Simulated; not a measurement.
Computed results, one entry a study.

```
The 1T-NiSTe bilayer (AA) between two gates
1.0
     3.53474    0.00000    0.00000
    -1.76737    3.06117    0.00000
     0.00000    0.00000   44.92727
Te Ni S
2 2 2
Direct
  0.66667 0.33333 0.42068
  0.66667 0.33333 0.52667
  0.00000 0.00000 0.45326
  0.00000 0.00000 0.55746
  0.33333 0.66667 0.47617
  0.33333 0.66667 0.57932
# method: plane-wave DFT, LDA, built-in PAW (and 1 further level or step)
# program: unnamed code
# settings of one run: cutoff 420 eV, 36×36×1 k-mesh, Fermi-Dirac occupations, smearing width 0.05 eV, 2 layers, stack 1T-NiSTe bilayer (AA), gates two, alike, added electrons 0, PAW set soft 2, distance from the layer to a gate 4 Å
# cost: 10 runs, 26 min in all on 4 threads of Arm Neoverse V2, shared host (the runs of this entry)
# notes: This run has no spin polarisation, although Ni can carry a moment. The program’s warnings: xc potential rough in thin density. The main runs have no spin polarisation; a magnetic state could lie lower and would change these results. Spin-orbit coupling is left out, which matters for the bands of elements this heavy.
# gap with uncharged gates: none
# gate voltage at 6×10¹³ holes per cm²: -1.58 V
# gate voltage at 6×10¹³ electrons per cm²: +1.56 V
# total capacitance near 4×10¹³ holes per cm²: 6.07 µF/cm²
```

[Logs are printed without paths, hosts, clocks, repeated set-up lines and the standing remarks that a program may print on its own settings, such as how far it seeks lower states.]

[Hosts, paths, dates, database ids (printed as entryN), source tags and the programs' standing remarks are cut or masked in the printed files.]

[Maps of the electrostatic potential energy from the program leave out the sawtooth potential of an applied field or a dipole correction, so their vacuum need not be flat; planar profiles and work functions include it.]
